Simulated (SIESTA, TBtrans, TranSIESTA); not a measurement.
# Transport through 1,7-heptanediamine between two Ag chains (relaxed at zero bias, lead layers held), part 3 of 5

Aim: the current through 1,7-heptanediamine between two Ag chains (relaxed at zero bias, lead layers held) as the bias grows, with the potential solved under bias. The current runs along the third cell vector; the first and last atoms are layers of the leads.

SIESTA 5.4.2, TranSIESTA 5.4.2 and TBtrans 5.4.2; PBE, numerical atomic orbitals (DZP), PseudoDojo norm-conserving files converted to PSML; Green functions with half-infinite leads (the session's first sound run).

So far, transmission at the Fermi level: step 5 (T(E) at 0 V) 1.3e-5. Also open channels of the lead: step 5 1.000.

## (6) The open system under bias, case first run, bias 0.1 V

This step: PBE, numerical atomic orbitals (DZP), PseudoDojo norm-conserving files converted to PSML; open system by non-equilibrium Green functions (TranSIESTA 5.4.2).

The lower lead's level is set to +0.05 eV and the upper one's to -0.05 eV. The run starts from the density of the voltage before, since a large jump in bias often fails to converge.

File DEV.fdf:

```
SystemLabel DEV
NumberOfAtoms 37
NumberOfSpecies 4
%block ChemicalSpeciesLabel
  1 47 Ag
  2 1 H
  3 7 N
  4 6 C
%endblock ChemicalSpeciesLabel
LatticeConstant 1.0 Ang
%block LatticeVectors
  10.647218 0.000000 0.000000
  0.000000 10.994315 0.000000
  0.000000 0.000000 37.383913
%endblock LatticeVectors
AtomicCoordinatesFormat Ang
%block AtomicCoordinatesAndAtomicSpecies
  5.323609 5.497158 1.330000 1
  5.323609 5.497158 3.990000 1
  5.323609 5.497158 6.650000 1
  5.320410 5.506777 9.254992 1
  5.234665 5.755963 11.789864 1
  6.397930 3.915748 12.807697 2
  4.994721 3.689211 13.638579 2
  5.827183 4.302772 13.583955 3
  7.143665 3.256320 14.932972 2
  7.393009 5.031532 14.804358 2
  6.606145 4.238611 14.849039 4
  5.742004 4.429216 16.105274 4
  5.251099 5.434642 16.080317 2
  4.910661 3.676331 16.100843 2
  7.408058 5.003182 17.404606 2
  6.566178 4.263681 17.401042 4
  7.054785 3.254691 17.398871 2
  4.905278 3.673729 18.691955 2
  5.737539 4.424028 18.691956 4
  5.240875 5.427731 18.691957 2
  7.054784 3.254689 19.985041 2
  6.566179 4.263678 19.982871 4
  7.408057 5.003179 19.979309 2
  4.910660 3.676324 21.283069 2
  5.251093 5.434636 21.303595 2
  5.741993 4.429212 21.278640 4
  6.606155 4.238612 22.534879 4
  7.393002 5.031525 22.579552 2
  7.143659 3.256316 22.450942 2
  5.827127 4.302762 23.799932 3
  4.994739 3.689234 23.745337 2
  6.397944 3.915733 24.576235 2
  5.234668 5.755958 25.594051 1
  5.320410 5.506777 28.128923 1
  5.323609 5.497158 30.733913 1
  5.323609 5.497158 33.393913 1
  5.323609 5.497158 36.053913 1
%endblock AtomicCoordinatesAndAtomicSpecies
XC.Functional GGA
XC.Authors PBE
PAO.BasisSize DZP
PAO.EnergyShift 0.01 Ry
PAO.SplitNorm 0.15
Mesh.Cutoff 300 Ry
ElectronicTemperature 300 K
Spin non-polarized
MaxSCFIterations 120
SCF.MustConverge true
SCF.DM.Tolerance 0.002
SCF.H.Tolerance 0.03 eV
TS.SCF.DM.Tolerance 0.0001
TS.SCF.H.Tolerance 3.675e-04 Ry
SCF.Mixer.Method Pulay
SCF.Mixer.Weight 0.1
SCF.Mixer.History 4
WriteMullikenPop 1
%block kgrid.MonkhorstPack
  1 0 0 0.0
  0 1 0 0.0
  0 0 5 0.0
%endblock kgrid.MonkhorstPack
%block TS.Elecs
  Left
  Right
%endblock TS.Elecs
%block TS.Elec.Left
  HS ELEC.TSHS
  DM-init bulk
  chemical-potential Left
  semi-inf-direction -A3
  electrode-position 1
  bulk true
  Eta 0.0001 eV
  Out-of-core true
  tbt.Out-of-core false
%endblock TS.Elec.Left
%block TS.Elec.Right
  HS ELEC.TSHS
  DM-init bulk
  chemical-potential Right
  semi-inf-direction +A3
  electrode-position end -1
  bulk true
  Eta 0.0001 eV
  Out-of-core true
  tbt.Out-of-core false
%endblock TS.Elec.Right
%block TS.ChemPots
  Left
  Right
%endblock TS.ChemPots
%block TS.ChemPot.Left
  mu V/2
  contour.eq
    begin
      C-Left
      T-Left
    end
%endblock TS.ChemPot.Left
%block TS.Contour.C-Left
  part circle
  from -110.0 eV + V/2 to -10 kT + V/2
  points 40
  method g-legendre
%endblock TS.Contour.C-Left
%block TS.Contour.T-Left
  part tail
  from prev to inf
  points 10
  method g-fermi
%endblock TS.Contour.T-Left
%block TS.ChemPot.Right
  mu -V/2
  contour.eq
    begin
      C-Right
      T-Right
    end
%endblock TS.ChemPot.Right
%block TS.Contour.C-Right
  part circle
  from -110.0 eV - V/2 to -10 kT - V/2
  points 40
  method g-legendre
%endblock TS.Contour.C-Right
%block TS.Contour.T-Right
  part tail
  from prev to inf
  points 10
  method g-fermi
%endblock TS.Contour.T-Right
TS.Elecs.Neglect.Principal true
TS.Contours.Eq.Pole 2.5 eV
%block TS.Contours.nEq
  neq
%endblock TS.Contours.nEq
%block TS.Contour.nEq.neq
  part line
  from -|V|/2 - 5 kT to |V|/2 + 5 kT
  delta 0.02 eV
  method mid-rule
%endblock TS.Contour.nEq.neq
SaveElectrostaticPotential true
DM.UseSaveDM true
SolutionMethod transiesta
TS.Voltage 0.1 eV
TS.SCF.dQ.Converge false
TS.Contours.nEq.Eta 0.005 eV
```

Run with:

```bash
$ OMP_NUM_THREADS=1 mpirun -n 4 siesta DEV.fdf > main.scf0.1.out
```

What it wrote:

```text
[set-up: chosen lines alone; mixer, timer, moment and ruler lines and repeats of a warning are left out throughout]
                           *  WELCOME TO SIESTA  *
reinit: Reading from file DEV.fdf
reinit: System Label: DEV
Semicore shell(s) with  8 electrons included in the valence for Ag
# WARNING: This information might be incomplete!
siesta: System type = chain
initatomlists: Number of atoms, orbitals, and projectors:     37   397   342
redata: Spin configuration                          = none
redata: Mesh Cutoff                                 =   300.0000 Ry
redata: Max. number of SCF Iter                     =      120
Total number of electrons:   246.000000
siesta: k-grid: Number of k-points = 3
ts: Voltage                                         =    0.1000 Volts
ts: Electronic temperature                          =  300.000000 K
ts: Solution method                                 =    BTD
ts:           >> Electrodes <<
ts: >> Left
ts:   Semi-infinite direction for electrode         = negative wrt. E3
ts:   Chemical shift                                =    0.050000 eV
ts:   Electronic temperature                        =  300.000000 K
ts:   Bulk H, S in electrode region                 =    T
ts: >> Right
ts:   Semi-infinite direction for electrode         = positive wrt. E3
ts:   Chemical shift                                =   -0.050000 eV
ts:   Electronic temperature                        =  300.000000 K
ts:   Bulk H, S in electrode region                 =    T
ts:            >> Residual contour <<
ts:    Number of poles                              =   16
ts:    Number of poles                              =   16
ts:          >> Equilibrium contour <<
ts:         >> non-Equilibrium contour <<
 Left principal cell is perfect!
 Right principal cell is perfect!
Attempting to read DM, EDM from TSDE file... Succeeded...
                     *  WELCOME TO TRANSIESTA  *
InitMesh: MESH = 120 x 120 x 400 = 5760000
InitMesh: Mesh cutoff (required, used) =   300.000   316.412 Ry
[...]
transiesta: Charge distribution, target =    246.00000
Total charge                  [Q]  :    245.86572
Device                        [D]  :    131.59063
Left                          [E1] :    56.64805
Left                 / device [C1] :     0.31352
Right                         [E2] :    56.64805
Right                / device [C2] :     0.31352
Other                         [O]  :      0.35195
Excess charge                [dQ]  : -1.34284E-01
ts-q:         D        E1        C1        E2        C2         dQ
ts-q:   131.590    56.648     0.315    56.648     0.312 -0.134E+00
[...]
iscf     Eharris(eV)        E_KS(eV)     FreeEng(eV)     dDmax    Ef(eV) dHmax(eV)
ts-scf:    1   -52541.281099   -52541.283171   -52541.283171  0.016556 -4.113487  0.219878
ts-q:   131.591    56.648     0.314    56.648     0.313 -0.134E+00
ts-scf:    2   -52541.290440   -52541.287081   -52541.287081  0.007701 -4.113487  0.056017
ts-q:   131.591    56.648     0.314    56.648     0.313 -0.134E+00
ts-scf:    3   -52541.283719   -52541.285437   -52541.285437  0.002993 -4.113487  0.007260
ts-q:   131.591    56.648     0.314    56.648     0.313 -0.134E+00
ts-scf:    4   -52541.280247   -52541.282928   -52541.282928  0.000502 -4.113487  0.002180
ts-q:   131.591    56.648     0.314    56.648     0.313 -0.134E+00
ts-scf:    5   -52541.282139   -52541.282546   -52541.282546  0.000153 -4.113487  0.001322
ts-q:   131.591    56.648     0.314    56.648     0.313 -0.134E+00
ts-scf:    6   -52541.282875   -52541.282703   -52541.282703  0.000137 -4.113487  0.000309
ts-q:   131.591    56.648     0.314    56.648     0.313 -0.134E+00
ts-scf:    7   -52541.282827   -52541.282764   -52541.282764  0.000009 -4.113487  0.000215
SCF Convergence by DM+H criterion
max |DM_out - DM_in|         :     0.0000093544
max |H_out - H_in|      (eV) :     0.0002149169
     Q(TS) - Q(dev)          :    -0.1340993221
SCF cycle converged after 7 iterations
[...]
siesta: E_KS(eV) =           -44147.0311
[...]
Max    1.169370    constrained
[...]
Max    1.169370    constrained
[...]
transiesta: Charge distribution, target =    246.00000
Total charge                  [Q]  :    245.86590
Device                        [D]  :    131.59074
Left                          [E1] :    56.64805
Left                 / device [C1] :     0.31370
Right                         [E2] :    56.64805
Right                / device [C2] :     0.31341
Other                         [O]  :      0.35195
Excess charge                [dQ]  : -1.34099E-01
[...]
siesta: Final energy (eV):
siesta:  Band Struct. =   -6824.697229
siesta:       Kinetic =   15963.198996
siesta:       Hartree =   39315.880143
siesta:         Edftu =       0.000000
siesta:       Eso     =       0.000000
siesta:    Ext. field =       0.000000
siesta:         Exch. =   -6656.622740
siesta:         Corr. =    -395.593039
siesta:     Bulk bias =       0.000000
siesta:   Exch.-corr. =   -7052.215780
siesta:  Ion-electron =  -95289.382457
siesta:       Ion-ion =    2915.488012
siesta:       Ekinion =       0.000000
siesta: D3 dispersion =       0.000000
siesta:         Total =  -44147.031085
ts:         E-dN  =       0.028010
ts:     Band Stru =   -3194.777593
ts:       Kinetic =    7243.329549
ts:      Ion-elec =  -94963.764688
ts:         Total =  -52541.282764
siesta:         Fermi =      -4.113487
[...]
WARNING: BASIS_ENTHALPY and BASIS_HARRIS_ENTHALPY files are deprecated. They will be removed in future releases.
[...]
dhscf: Vacuum level (max, mean) =    0.089762   -0.584384 eV
[...]
Job completed
Job completed
```

It took 19 s on 4 MPI ranks of Arm Neoverse V1, shared host; peak memory 1.5 GiB.

Electrostatic, mean over the points within 1.5 Å of the atoms' projections. The potential energy less that at 0 V, bias 0.1 V by z:

| z (Å) | potential energy less that at 0 V, bias 0.1 V (eV) |
| --- | --- |
| 0 | 0.0500 |
| 1 | 0.0493 |
| 2 | 0.0485 |
| 3 | 0.0479 |
| 4 | 0.0473 |
| 5 | 0.0468 |
| 6 | 0.0466 |
| 7 | 0.0466 |
| 8 | 0.0456 |
| 9 | 0.0443 |
| 10 | 0.0441 |
| 11 | 0.0433 |
| 12 | 0.0394 |
| 13 | 0.0336 |
| 14 | 0.0276 |
| 15 | 0.0212 |
| 16 | 0.0153 |
| 17 | 0.00931 |
| 18 | 0.00343 |
| 19 | -0.00242 |
| 20 | -0.00823 |
| 21 | -0.0141 |
| 22 | -0.0202 |
| 23 | -0.0265 |
| 24 | -0.0328 |
| 25 | -0.0386 |
| 26 | -0.0432 |
| 27 | -0.0448 |
| 28 | -0.0442 |
| 29 | -0.0448 |
| 30 | -0.0461 |
| 31 | -0.0466 |
| 32 | -0.0468 |
| 33 | -0.0472 |
| 34 | -0.0478 |
| 35 | -0.0485 |
| 36 | -0.0492 |
| 37 | -0.0500 |

The open region is not held to a fixed charge; it ends 0.13 electron under neutrality, which is much: levels can be shifted.

## (7) Transmission and current under bias, case first run, bias 0.1 V

This step: PBE, numerical atomic orbitals (DZP), PseudoDojo norm-conserving files converted to PSML; open system by non-equilibrium Green functions (TBtrans 5.4.2).

The transmission is formed anew from the Hamiltonian under bias, and the current is its integral weighted by the difference of the leads' Fermi functions.

File TBT.fdf:

```
TS.Voltage 0.1 eV
%block TBT.k
  1 0 0 0.0
  0 1 0 0.0
  0 0 1 0.0
%endblock TBT.k
%block TBT.Contour.line
  from -2.0125 eV to 2.0125 eV
  delta 0.025 eV
  method mid-rule
%endblock TBT.Contour.line
TBT.T.Bulk true
TBT.DOS.Gf true
TBT.T.Eig 3
TBT.Elecs.Eta 0.0001 eV
TBT.DOS.A true
TBT.Current.Orb true
%include DEV.fdf
```

Run with:

```bash
$ OMP_NUM_THREADS=1 mpirun -n 4 tbtrans TBT.fdf > main.tbt0.1.out
```

What it wrote:

```text
[set-up: chosen lines alone; mixer, timer, moment and ruler lines and repeats of a warning are left out throughout]
                           *  WELCOME TO TBtrans  *
reinit: Reading from file TBT.fdf
reinit: System Label: DEV
tbt: Number of transport k-points = 1
tbt: Electronic temperature (reference)             =  300.0000 K
tbt: Voltage                                        =    0.1000 Volts
tbt:           >> Electrodes <<
tbt: >> Left
tbt:   Chemical shift                               =    0.050000 eV
tbt:   Electronic temperature                       =  300.000000 K
tbt:   Electrode self-energy imaginary Eta          =  0.1000E-03 eV
tbt: >> Right
tbt:   Chemical shift                               =   -0.050000 eV
tbt:   Electronic temperature                       =  300.000000 K
tbt:   Electrode self-energy imaginary Eta          =  0.1000E-03 eV
ts:              >> TBtrans contour <<
 Left principal cell is perfect!
 Right principal cell is perfect!
Region (31): [A]-device
  [ 4 -- 34 ]
  [ 1 -- 3 ]
  [ 4 -- 5 ]
  [ 35 -- 37 ]
  [ 33 -- 34 ]
Region (5): [TRI] device region
tbt: [memory] sum of electrode and sparse: 2.378 MB
tbt: Estimated file size of DEV.TBT.nc: 24.825 MB
[...]
Currents (ensure entire Fermi function window):
Left -> Right, V [V] / I [A]: 0.100000     V / 0.513888E-10 A
Left -> Right, V [V] / P [W]: 0.100000     V / -.268408E-11 W
```

Wall time 2.1 s (4 MPI ranks); peak memory 0.24 GiB.

This step gave:

| Property | Result |
| --- | --- |
| transmission at the Fermi level | 1.32e-5 |
| current | 1.03e-10 A, both spins |

One spin; bias 0.1 V; set to 0 where a lead has no channel. Table of transmission by energy, zero at the mean Fermi level:

energy (eV), transmission and a bar:
```
   -2.000    0.00001 ####
   -1.900    0.00001 #####
   -1.800    0.00001 #####
   -1.700    0.00001 ######
   -1.600    0.00001 ##########
   -1.525    0.00003 ########################
   -1.500    0.00000 
   -1.400    0.00000 
   -1.300    0.00000 
   -1.200    0.00000 
   -1.100    0.00000 
   -1.000    0.00004 #############################
   -0.975    0.00004 ##############################
   -0.900    0.00003 ###########################
   -0.800    0.00003 #######################
   -0.700    0.00003 ####################
   -0.600    0.00002 ##################
   -0.500    0.00002 ################
   -0.400    0.00002 ##############
   -0.300    0.00002 #############
   -0.200    0.00002 ############
   -0.100    0.00001 ###########
    0.000    0.00001 ##########
    0.100    0.00001 ##########
    0.200    0.00001 #########
    0.300    0.00001 #########
    0.400    0.00001 ########
    0.500    0.00001 ########
    0.600    0.00001 #######
    0.700    0.00001 #######
    0.800    0.00001 ######
    0.900    0.00001 ######
    1.000    0.00001 ######
    1.100    0.00001 #####
    1.200    0.00001 #####
    1.300    0.00001 #####
    1.400    0.00001 #####
    1.500    0.00001 ####
    1.600    0.00001 ####
    1.700    0.00000 ####
    1.800    0.00000 ####
    1.900    0.00000 ###
    2.000    0.00000 ###
```

The current is 0.103 nA for both spins, so I/V is 1.3e-5 G0. TBtrans prints one spin, half of that. By hand: Landauer's sum over the window from -0.05 to 0.05 eV: T at five even points is 1.4e-5, 1.3e-5, 1.3e-5, 1.3e-5, 1.3e-5, Simpson's rule gives a mean of 1.3e-5, and I ≈ 77.48 µS × 1.3e-5 × 0.1 V = 0.103 nA, with sharp Fermi edges.

## (8) Self-consistent junction under bias, case first run, bias 0.2 V

This step: PBE, numerical atomic orbitals (DZP), PseudoDojo norm-conserving files converted to PSML; open system by non-equilibrium Green functions (TranSIESTA 5.4.2).

The bias moves on to 0.2 V from the last converged density.

Changes to DEV.fdf since step 6:

```diff
@@ -162,3 +162,3 @@
 SolutionMethod transiesta
-TS.Voltage 0.1 eV
+TS.Voltage 0.2 eV
 TS.SCF.dQ.Converge false
```

Run with:

```bash
$ OMP_NUM_THREADS=1 mpirun -n 4 siesta DEV.fdf > main.scf0.2.out
```

What it wrote:

```text
[...]
initatomlists: Number of atoms, orbitals, and projectors:     37   397   342
siesta: k-grid: Number of k-points = 3
ts: Voltage                                         =    0.2000 Volts
Attempting to read DM, EDM from TSDE file... Succeeded...
InitMesh: MESH = 120 x 120 x 400 = 5760000
[...]
iscf     Eharris(eV)        E_KS(eV)     FreeEng(eV)     dDmax    Ef(eV) dHmax(eV)
[...]
ts-scf:    4   -52541.281555   -52541.282307   -52541.282307  0.000500 -4.113487  0.002347
ts-q:   131.591    56.648     0.314    56.648     0.313 -0.134E+00
[...]
ts-q:   131.591    56.648     0.314    56.648     0.313 -0.134E+00
ts-scf:    7   -52541.282545   -52541.282613   -52541.282613  0.000023 -4.113487  0.000220
[...]
SCF Convergence by DM+H criterion
max |DM_out - DM_in|         :     0.0000228229
max |H_out - H_in|      (eV) :     0.0002196288
     Q(TS) - Q(dev)          :    -0.1340348079
SCF cycle converged after 7 iterations
Total charge                  [Q]  :    245.86597
Excess charge                [dQ]  : -1.34035E-01
siesta:         Total =  -44147.030934
siesta:         Fermi =      -4.113487
dhscf: Vacuum level (max, mean) =    0.139762   -0.584332 eV
Job completed
```

Elapsed: 19 s, on 4 MPI ranks; peak memory 1.5 GiB.

Electrostatic, mean over the points within 1.5 Å of the atoms' projections. Potential energy less that at 0 V, bias 0.2 V against z:

z (Å), potential energy less that at 0 V, bias 0.2 V (eV) and a bar from the least value:
```
        0      0.100 ##############################
        1      0.099 ##############################
        2      0.097 ##############################
        3      0.096 #############################
        4      0.095 #############################
        5      0.094 #############################
        6      0.093 #############################
        7      0.093 #############################
        8      0.091 #############################
        9      0.088 ############################
       10      0.088 ############################
       11      0.087 ############################
       12      0.079 ###########################
       13      0.068 #########################
       14      0.056 #######################
       15      0.043 #####################
       16      0.031 ####################
       17      0.019 ##################
       18      0.007 ################
       19     -0.004 ##############
       20     -0.016 #############
       21     -0.028 ###########
       22     -0.040 #########
       23     -0.052 #######
       24     -0.065 #####
       25     -0.076 ####
       26     -0.086 ##
       27     -0.089 ##
       28     -0.088 ##
       29     -0.090 ##
       30     -0.092 #
       31     -0.093 #
       32     -0.094 #
       33     -0.094 #
       34     -0.096 #
       35     -0.097 
       36     -0.098 
       37     -0.100
```

The open region is not held to a fixed charge; it ends 0.13 electron under neutrality, which is much: levels can be shifted.

## (9) Transmission and current under bias, case first run, bias 0.2 V

This step: PBE, numerical atomic orbitals (DZP), PseudoDojo norm-conserving files converted to PSML; open system by non-equilibrium Green functions (TBtrans 5.4.2).

Changes to TBT.fdf since step 7:

```diff
@@ -1,2 +1,2 @@
-TS.Voltage 0.1 eV
+TS.Voltage 0.2 eV
 %block TBT.k
```

Run with:

```bash
$ OMP_NUM_THREADS=1 mpirun -n 4 tbtrans TBT.fdf > main.tbt0.2.out
```

What it wrote:

```text
[set-up: chosen lines alone; mixer, timer, moment and ruler lines and repeats of a warning are left out throughout]
                           *  WELCOME TO TBtrans  *
reinit: Reading from file TBT.fdf
reinit: System Label: DEV
tbt: Number of transport k-points = 1
tbt: Electronic temperature (reference)             =  300.0000 K
tbt: Voltage                                        =    0.2000 Volts
tbt:           >> Electrodes <<
tbt: >> Left
tbt:   Chemical shift                               =    0.100000 eV
tbt:   Electronic temperature                       =  300.000000 K
[...]
tbt:   Electronic temperature                       =  300.000000 K
tbt:   Electrode self-energy imaginary Eta          =  0.1000E-03 eV
ts:              >> TBtrans contour <<
 Left principal cell is perfect!
 Right principal cell is perfect!
Region (31): [A]-device
  [ 4 -- 34 ]
  [ 1 -- 3 ]
  [ 4 -- 5 ]
  [ 35 -- 37 ]
  [ 33 -- 34 ]
Region (5): [TRI] device region
tbt: [memory] sum of electrode and sparse: 2.378 MB
tbt: Estimated file size of DEV.TBT.nc: 24.825 MB
[...]
Currents (ensure entire Fermi function window):
Left -> Right, V [V] / I [A]: 0.200000     V / 0.102808E-09 A
Left -> Right, V [V] / P [W]: 0.200000     V / -.106977E-10 W
```

Elapsed: 2.1 s, on 4 MPI ranks; peak memory 0.25 GiB.

One spin; bias 0.2 V; set to 0 where a lead has no channel. Table of transmission by energy, zero at the mean Fermi level:

| energy (eV) | transmission |
| --- | --- |
| -2.000 | 5.7e-6 |
| -1.875 | 1.5e-5 |
| -1.800 | 6.8e-6 |
| -1.600 | 1.7e-5 |
| -1.575 | 2.3e-5 |
| -1.400 | 0 |
| -1.200 | 0 |
| -1.000 | 1.3e-5 |
| -0.925 | 3.6e-5 |
| -0.800 | 3.0e-5 |
| -0.600 | 2.3e-5 |
| -0.400 | 1.8e-5 |
| -0.200 | 1.5e-5 |
| 0.000 | 1.3e-5 |
| 0.200 | 1.2e-5 |
| 0.400 | 1.0e-5 |
| 0.600 | 9.0e-6 |
| 0.800 | 8.1e-6 |
| 1.000 | 7.3e-6 |
| 1.200 | 6.6e-6 |
| 1.400 | 5.9e-6 |
| 1.600 | 5.3e-6 |
| 1.800 | 4.6e-6 |
| 2.000 | 4.0e-6 |

The current is 0.206 nA for both spins, so I/V is 1.3e-5 G0. TBtrans prints one spin, half of that.

(Continued in part 4 of 5.)

[Logs are printed without paths, hosts, clocks, repeated set-up lines and the standing remarks that a program may print on its own settings, such as how far it seeks lower states.]

[Hosts, paths, dates, database ids (printed as entryN), source tags and the programs' standing remarks are cut or masked in the printed files.]

[The hand estimate by Mott's formula is printed only where it lies within 25 % of the full integral.]
